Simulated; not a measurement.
# What other settings do to the phonons of Rb3Sb (model cell, started as anti-ReO3 type)

Wanted: the effect of changed and faulty phonon settings on Rb3Sb (model cell, started as anti-ReO3 type).

Method: DFT PBEsol, scalar-relativistic, plane waves, PAW; PAW set soft_1.

Report form: the programs' logs are mostly left out.

The structure was built from a prototype and need not be the compound's stable phase.

## (1) The structure

The structure is cubic, space group Pm-3m (No. 221). The conventional cell has a = 7.110 Å, b = 7.110 Å, c = 7.110 Å, α = 90.00°, β = 90.00°, γ = 90.00°. Nearest to Sb lie 6 Rb at 3.55 Å. Nearest to Rb lie 2 Sb at 3.55 Å. Farther neighbours are not listed.

## (2) Modes at Γ

The cell comes from relaxations at this level that are not shown. The zone centre comes first: it holds the modes that light can see, as far as symmetry allows. No field response is asked, since the mesh shows no gap.

Contents of input.yaml:

```yaml
crystal:
  lattice:
    - [7.1098510963, 0.0, 0.0]
    - [0.0, 7.1098510963, 0.0]
    - [0.0, 0.0, 7.1098510963]
  atoms:
    - { symbol: Sb, position: [0.0, 0.0, 0.0] }
    - { symbol: Rb, position: [0.5, 0.0, 0.0] }
    - { symbol: Rb, position: [0.0, 0.5, 0.0] }
    - { symbol: Rb, position: [0.0, 0.0, 0.5] }
kpoints:
  mp_grid: { grid: [6, 6, 6] }
hamiltonian:
  xc: pbesol
  pseudopotentials: { kind: paw, paw: { folder: soft_1 }, xc_functional: pbe }
scf:
  occupations: { method: methfessel_paxton, width: 0.2 }
output:
  eigenvalues: true
phonons:
  method: dfpt
```

Run with:

```bash
$ dft run input.yaml --threads 4 --pin off --max-ram 10240MiB --backend cpu --events-out ev --progress --plain --runs-dir out
```

The job ended after 66 s (4 threads of Arm Neoverse V1, shared host; peak memory 2.1 GiB).

Numbers from this step:

| Item | Value |
| --- | --- |
| volume per atom | 89.85 Å³ |
| gap on the k-mesh | 0 eV |
| sum-rule residual before enforcement | 5.57e-5 eV/Å² |
| point group | m-3m |
| highest optical mode at the zone centre (no LO-TO term) | 104.1 cm⁻¹ |
| lowest optical zone-centre mode | 22.35 cm⁻¹ |

Patterns of degenerate modes are one choice out of their space. The modes at Γ (shares of kinetic energy by element, %):

```tsv
mode	frequency (cm⁻¹)	symmetry	Sb %	Rb %
1	0.0	acoustic	32	68
2	0.0	acoustic	32	68
3	0.0	acoustic	32	68
4	22.4	T2u	0	100
5	22.4	T2u	0	100
6	22.4	T2u	0	100
7	39.4	T1u	32	68
8	39.4	T1u	32	68
9	39.4	T1u	32	68
10	104.1	T1u	36	64
11	104.1	T1u	36	64
12	104.1	T1u	36	64
```

Displacements in mode 6 (22.4 cm⁻¹), the largest set to 1:
```
Sb1  0.00  0.00  0.00
Rb2  0.00  0.01  1.00
Rb3  0.00  0.00 -1.00
Rb4  0.00 -0.01  0.00
```

Displacements in mode 8 (39.4 cm⁻¹), the largest set to 1:
```
Sb1 -0.02  0.22  0.90
Rb2 -0.02 -0.24 -1.00
Rb3  0.03  0.17 -1.00
Rb4  0.03 -0.24  0.72
```

Before it was imposed, the acoustic sum rule was missed by 5.6e-5 eV/Å². Small misses are needed for a sound result but don't prove that mesh and cutoff are converged. The lowest optical mode is real, 22.4 cm⁻¹.

## (3) The dispersion

Stability and thermal properties need the whole zone. Linear response on a 2×2×2 q mesh gives force constants as far as a supercell of that size would.

input.yaml, as its differences from that of step 2:

```diff
@@ -21 +21,8 @@
   method: dfpt
+  qmesh: [2, 2, 2]
+  temperatures: { t_max: 1000, t_step: 50 }
+  qpath:
+    path:
+      - [[0.0, 0.0, 0.0], [0.0, 0.5, 0.0], [0.5, 0.5, 0.0], [0.0, 0.0, 0.0], [0.5, 0.5, 0.5], [0.0, 0.5, 0.0]]
+      - [[0.5, 0.5, 0.5], [0.5, 0.5, 0.0]]
+    npoints: 10
```

Elapsed: 5.2 min, on 4 threads; peak memory 1.9 GiB.

Numbers from this step:

```
sum-rule residual before enforcement                    : 4.60e-5 eV/Å²
lowest frequency on the path                            : -12.04 cm⁻¹
highest frequency on the path or at a solved wavevector : 104.2 cm⁻¹
lowest mode on the q mesh (acoustic modes at Γ apart)   : -12.04 cm⁻¹
```

Frequencies (cm⁻¹) solved at each irreducible wavevector; negative means imaginary. Frequencies by wavevector, by row:

```tsv
q in reciprocal lattice units	star	mode 1	mode 2	mode 3	mode 4	mode 10	mode 11	mode 12
0 0 0	1	0	0	0	22.4	104.1	104.1	104.1
0 0 -0.5	3	11	11	26	26.5	85.5	104.1	104.1
0 -0.5 -0.5	3	-11.6	23.3	26	26	81.5	89.2	104.2
-0.5 -0.5 -0.5	1	-12	-12	-12	43.8	81.4	81.4	93.3
```

Symmetry leaves 4 wavevectors to solve. The lowest mode among them, the acoustic zeros apart, lies at q = (-0.5, -0.5, -0.5) and is imaginary, 12.0i cm⁻¹, so the energy falls along it.

## (4) Test: another q mesh

The change under test: another q mesh. The response couples k to k + q. Against the base run the input also has a cap on SCF iterations.

input.yaml, as its differences from that of step 3:

```diff
@@ -17,2 +17,3 @@
   occupations: { method: methfessel_paxton, width: 0.2 }
+  max_iter: 50
 output:
@@ -21,3 +22,3 @@
   method: dfpt
-  qmesh: [2, 2, 2]
+  qmesh: [5, 5, 5]
   temperatures: { t_max: 1000, t_step: 50 }
```

Run time: 29 s. Hardware: 4 threads; peak memory 1.3 GiB.

The run ended with an error after its SCF cycle had converged; no result of it is taken.

The fault put into the input: a q mesh that the k mesh doesn't hold.

## (5) Test: a typed displacement of 0.0005 Å

The change under test: a typed displacement of 0.0005 Å. A short step drowns in force noise and a long one picks up anharmonic terms. Against the base run the input also has finite displacements, to which this key belongs, in place of linear response, in the unit cell.

input.yaml, the sections that differ from step 4:

```yaml
scf:
  occupations: { method: methfessel_paxton, width: 0.2 }
phonons:
  method: fd
  supercell: [1, 1, 1]
  amplitude: 0.0005
# crystal, kpoints, hamiltonian, output: as in step 4
```

The job ended after 20 s (4 threads; peak memory 0.92 GiB).

Numbers from this step:

```yaml
sum_rule_residual_before_enforcement: 3.27e-4 eV/Å²
```

Patterns of degenerate modes are one choice out of their space. The modes at Γ (shares of kinetic energy by element, %):

(Unchanged from step 2.)

With finite displacements and a typed displacement of 0.0005 Å in place of linear response, the modes at Γ move by less than 0.1 cm⁻¹.

## (6) Test: coarser exchange-correlation grid

The change under test: coarser exchange-correlation grid. A coarse grid for exchange and correlation breaks translation symmetry slightly, which shows in the acoustic modes.

input.yaml, as its differences from that of step 5:

```diff
@@ -20,4 +20,11 @@
 phonons:
-  method: fd
-  supercell: [1, 1, 1]
-  amplitude: 0.0005
+  method: dfpt
+  qmesh: [2, 2, 2]
+  temperatures: { t_max: 1000, t_step: 50 }
+  qpath:
+    path:
+      - [[0.0, 0.0, 0.0], [0.0, 0.5, 0.0], [0.5, 0.5, 0.0], [0.0, 0.0, 0.0], [0.5, 0.5, 0.5], [0.0, 0.5, 0.0]]
+      - [[0.5, 0.5, 0.5], [0.5, 0.5, 0.0]]
+    npoints: 10
+basis:
+  xc_grid: 1
```

The job ended after 1.8 min (4 threads; peak memory 2.3 GiB).

The run was cut off at the time limit after its SCF cycle had converged; no result of it is taken.

The program's message: “Warning:”

## (7) What came out

```json
{"highest optical mode at the zone centre (no LO-TO term), base": "104 cm⁻¹", "lowest optical zone-centre mode, base": "22.4 cm⁻¹", "highest optical mode at the zone centre (no LO-TO term), a typed displacement of 0.0005 Å": "104 cm⁻¹", "lowest optical zone-centre mode, a typed displacement of 0.0005 Å": "22.4 cm⁻¹"}
```

With another q mesh the run ended with an error: a q mesh that the k mesh doesn't hold. With finite displacements and a typed displacement of 0.0005 Å in place of linear response, the modes at Γ move by less than 0.1 cm⁻¹. With coarser exchange-correlation grid the run was stopped at its time limit after 108 s, which says nothing on the setting. The base run itself has imaginary modes: it ran to its end, but the structure is not a minimum. With no gap, or one that is small against the smearing, the frequencies hang on the k mesh and the smearing, most of all near Kohn anomalies. Spin-orbit coupling is left out, which can matter for the heavy elements here. The PAW files were made for PBE and serve the other functionals too. A phonon run warned that its eigensolver left some bands unconverged in a pass. The starting cell was built on a prototype and not taken from a measurement, so the phase need not exist. These are harmonic frequencies at zero temperature: anharmonic shifts, linewidths and thermal expansion are left out.

[Logs are printed without paths, hosts, clocks, repeated set-up lines and the standing remarks that a program may print on its own settings, such as how far it seeks lower states.]

[Hosts, paths, dates, database ids (printed as entryN), source tags and the programs' standing remarks are cut or masked in the printed files.]
